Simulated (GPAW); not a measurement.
## Ti2C(OH)2 MXene monolayer: dipole along the normal against field, fitted and tested on a withheld row

System: Ti2C(OH)2 MXene monolayer, 2 H, 2 O, 2 Ti and 1 C in the cell. Cell as run: a = 3.037, b = 3.037, c = 24.828 Å, angles 90.0, 90.0, 120.0°, 7 atoms. From the study “Ti2C(OH)2 MXene monolayer in an electric field”.

Method: GPAW, PAW setups; layer in a repeated cell with vacuum, relaxation of atoms and in-plane cell; induced dipole against applied field (GPAW 26.7.0). Settings shared by all rows: cutoff 500 eV. The runs had no spin polarisation, so a magnetic state, which thin layers of d-metal atoms can have, wasn't tested. The layer's cell and atoms come from the relaxation; spin-orbit coupling and temperature are left out.

Computed values, one withheld:

| field (V/Å) | dipole along the normal (e·Å) |
| --- | --- |
| -0.2 | ? |
| -0.1 | -0.0581 |
| -0.05 | -0.0290 |
| 0 | 0.0000 |
| 0.05 | 0.0290 |
| 0.1 | 0.0581 |
| 0.2 | 0.1165 |
| 0.3 | 0.1759 |

Q: What dipole along the normal should the row at field = -0.2 V/Å hold? Fit a suitable law to the other rows.

**Law.** In a weak field the induced dipole is proportional to the field, so the points should lie on a straight line whose intercept is the permanent dipole. In symbols, p = c0 + c1 F, with dipole along the normal in e·Å.

**Fit.** Least squares on 7 rows: the means are 0.0714286 for F and 0.0417714 for the value; the sums about the means are Sxx = 0.119286 and Sxy = 0.0697043. So c1 = Sxy/Sxx = 0.584347 and c0 = 0.0417714 − c1 × 0.0714286 = 3.2335e-5.

| field (V/Å) | computed | fit | computed − fit |
| --- | --- | --- | --- |
| -0.1 | -0.0581 | -0.05840 | 0.00030 |
| -0.05 | -0.0290 | -0.02919 | 0.00019 |
| 0 | 0.0000 | 0.00003 | -0.00003 |
| 0.05 | 0.0290 | 0.02925 | -0.00025 |
| 0.1 | 0.0581 | 0.05847 | -0.00037 |
| 0.2 | 0.1165 | 0.11690 | -0.00040 |
| 0.3 | 0.1759 | 0.17534 | 0.00056 |

The slope, 0.584 e Å²/V, is the response of the cell; times 14.40 eV Å it is a polarisability volume α of 8.41 Å³. Over the cell's area of 7.987 Å², 4πα/A = 13.2 Å, which in a slab model is d (1 − 1/ε).

**Prediction.** At field = -0.2 V/Å the law predicts -0.11684 e·Å. The computed value is -0.1165 e·Å, 0.00034 above the prediction (0.3 % of it). The row lies beyond the fitted rows, so this is an extrapolation. The miss is about equal to the rms residual of the fit, 0.00034.

Measured cost of this study's runs, whether or not they are used above (GPAW, whole script, PBE, Ti2H2CO2, 7 atoms, k-mesh 12×12, cutoff 500 eV): 8 runs, 38 s to 2.7 min each, on 1 thread of Intel Xeon 6975P-C (Granite Rapids), shared host.

[Hosts, paths, dates, database ids (printed as entryN), source tags and the programs' standing remarks are cut or masked in the printed files.]
